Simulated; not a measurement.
## Debugging a many-body input for MgI2 (1T monolayer)

What is wrong with this input for MgI2 (1T monolayer)?

Method: G0W0 on PBEsol, plane waves, PAW.

## 1. Set-up

The cell holds 3 atoms: 1 Mg and 2 I. Cell: a = 4.072 Å, b = 4.072 Å, c = 29.900 Å, α = 90.0°, β = 90.0°, γ = 120.0°. It derives from I2Mg1. Vacuum lies along c.

The structure was relaxed with PBEsol-D3(BJ). The runs that relaxed it are not among those shown. Spin-orbit coupling is left out unless a step names it. The default PAW set here is soft_2. Its files were made with PBE. The Coulomb interaction is cut off across the vacuum.

## 2. First try

Contents of input.yaml:

```yaml
crystal:
  lattice:
    - [4.0722385127, 0.0, 0.0]
    - [-2.0361192563, 3.5266620022, 0.0]
    - [0.0, 0.0, 29.9]
  atoms:
    - { symbol: Mg, position: [0.0, 0.0, 0.5] }
    - { symbol: I, position: [0.3333333333, 0.6666666667, 0.5561655048] }
    - { symbol: I, position: [0.6666666667, 0.3333333333, 0.4438344952] }
  periodic: [true, true, false]
kpoints:
  mp_grid: { grid: [3, 3, 1], shift: [0.5, 0.5, 0.0] }
hamiltonian:
  xc: pbesol
scf:
  occupations: { method: fixed }
gw:
  n_empty_bands: 453
  ecut_chi: 60
  qp_bands: [v2, c2]
  qp_kpoints: band_edges
  screening: { model: contour_deformation }
```

Command:

```sh
$ dft run input.yaml --threads 8 --pin off --max-ram 17510MiB --backend cpu --events-out ev --progress --plain --runs-dir out
```

Numbers of over 12 decimals in the logs are rounded to 6 here.

What it wrote:

```text
Error: gw: with kpoints.mp_grid.shift ≠ [0,0,0] (counting kpoints.further_shifts) — the screening and self-energy sums and their Coulomb-singularity correction are built for an unshifted (Γ-centred) SCF mesh only — a shifted mesh is not wired; use shift: [0,0,0]
```

Run time: 0.02 s. Hardware: 8 threads of Arm Neoverse V1, shared host; peak memory 0.033 GiB.

**Diagnosis.**

The program refused the input before any cycle.

The program's message: “Error: gw: with kpoints.mp_grid.shift ≠ [0,0,0] (counting kpoints.further_shifts) — the screening and self-energy sums and their Coulomb-singularity correction are built for an unshifted (Γ-centred) S …”

The fault: shifted k mesh. The sums over q need a Γ-centred mesh.

## 3. A better input

Now the one-shot GW correction: screening in the RPA, then the self-energy of the levels asked for.

input.yaml, the sections that differ from step 2:

```yaml
kpoints:
  mp_grid: { grid: [3, 3, 1] }
scf:
  occupations: { method: fixed }
  convergence: { dr2_threshold: 1.0e-10 }
gw:
  n_empty_bands: 510
  ecut_chi: 65.0
  qp_bands: [v2, c2]
  qp_kpoints: band_edges
  screening: { model: contour_deformation }
# crystal, hamiltonian: as in step 2
```

What it wrote:

```text
[...]
Crystal: 3 atoms, lattice volume = 429.406 Å³
Basis set: ecut = 420 eV, 8355 PW (Γ)
Bands: 27, of which v1, the nominal top of the filled ones, is band 22 counted from 1 (21 counted from 0)
Symmetry: 12 space group operations
[...]
k-points: 3 of 9
[...]
SCF iter   1: F=—  HF=-16779.628336 eV  |F-HF|=—  |Δ(HF+E_count)|=         —  Δρ=9.72e-4  dr2=3.99e-3  ethr=1.77e-3  ⟨swp⟩=9.0  Hψ=407  notcnv=0  defer=8
[...]
SCF iter   8: F=-16779.624926 eV  HF=-16779.624926 eV  |F-HF|=3.64e-11  |Δ(HF+E_count)|=   5.49e-9  Δρ=7.32e-8  dr2=2.75e-11  ethr=1.00e-12  ⟨swp⟩=27.7  Hψ=662  notcnv=0
SCF 1 converged in 8 iterations: F = -16779.624926 eV  dr2 = 2.75e-11
[...]
NSCF: frozen V_eff on 3 k-points
G₀W₀ screening: q 1/3
[... further progress lines ...]
[...]
SCF converged after 8 iterations
Free energy (F): -16779.624926 eV
[...]
ik  band        ε_KS         Σx   Σc(E_QP)       V_xc       Z   E_QP_lin       E_QP  E_QP is
     0    21     -6.2353   -18.0252     1.7359   -15.2353  0.7883    -7.3075    -7.2893  root
     0    22     -6.2353   -18.0252     1.7359   -15.2353  0.7883    -7.3075    -7.2893  root
     0    23     -2.1272    -6.3047    -3.2064   -10.4371  0.8225    -1.1889    -1.2012  root
     0    24     -1.3892    -5.5693    -3.5755   -10.1038  0.8097    -0.4160    -0.4303  root
     1    21     -6.9814   -17.0418     1.7692   -14.1633  0.7865    -8.1122    -8.0907  root
     1    22     -6.6318   -17.6428     1.7906   -14.7689  0.7856    -7.7352    -7.7150  root
     1    23     -2.1970    -6.3033    -3.4060   -10.6495  0.8068    -1.2437    -1.2568  root
     1    24     -0.9062    -4.5333    -3.2148    -8.5398  0.8204    -0.1052    -0.1144  root
     2    21     -7.1797   -16.9920     1.8246   -14.0392  0.7836    -8.3307    -8.3078  root
     2    22     -7.1797   -16.9920     1.8246   -14.0392  0.7836    -8.3307    -8.3078  root
     2    23     -1.8677    -6.8115    -3.3093   -11.0666  0.8064    -0.9085    -0.9218  root
     2    24      0.0205    -5.3658    -3.3166    -9.5617  0.8118     0.9124     0.8998  root
[key lines of the parts left out:]
Fermi energy:    -6.235290 eV
```

It took 31 s on 8 threads; peak memory 2.7 GiB; 3.6 min of CPU time.

Numbers from this step:

| Quantity | Value |
| --- | --- |
| bands summed | 532 |
| plane waves in the screening matrix | 525 |
| q-points in the mesh | 9 |
| G0W0 gap on the mesh | 6.033 eV |
| k of the valence top | 0, 0, 0 |
| k of the conduction bottom | 0, 0.3333, 0 |
| starting gap on the mesh | 4.038 eV |
| Z at the valence top | 0.7883 |
| Z at the conduction bottom | 0.8068 |
| least direct G0W0 gap on the computed points | 6.088 eV |

The gap on the mesh goes from 4.04 eV to 6.03 eV, a correction of +1.99 eV. Between the two edge states, bare exchange in place of the xc potential would open the gap by 7.14 eV, and correlation takes back 5.14 eV.

## 4. Results

```json
{
  "first try": "refused after 0.02 s",
  "better run": "G0W0 gap on the mesh 6.03 eV (3×3×1 mesh, 510 empty bands, screening to 65 eV)"
}
```

In words: The second run differs in: empty bands, screening cutoff (eV) and mesh shift. Bands and cutoff are finite, so the gap is not at the basis limit. The miss can reach some tenths of an eV and take either sign; the mesh is an error of its own. The mesh in the plane is coarse for a sheet; gap and any exciton binding can still move on denser ones. The many-body steps are scalar-relativistic: spin-orbit coupling is not in them.

[Paths, hosts, dates, memory and timing lines, banners, echoed tables and standing remarks are left out of the program output.]

[Logs are printed without paths, hosts, clocks, repeated set-up lines and the standing remarks that a program may print on its own settings, such as how far it seeks lower states.]

[Runs of the session that timed out or met a known fault of the program may be left out.]

[Cells called generated may have been cut or substituted from an entry of the Crystallography Open Database or the Materials Project.]

[Hosts, paths, dates, database ids (printed as entryN), source tags and the programs' standing remarks are cut or masked in the printed files.]
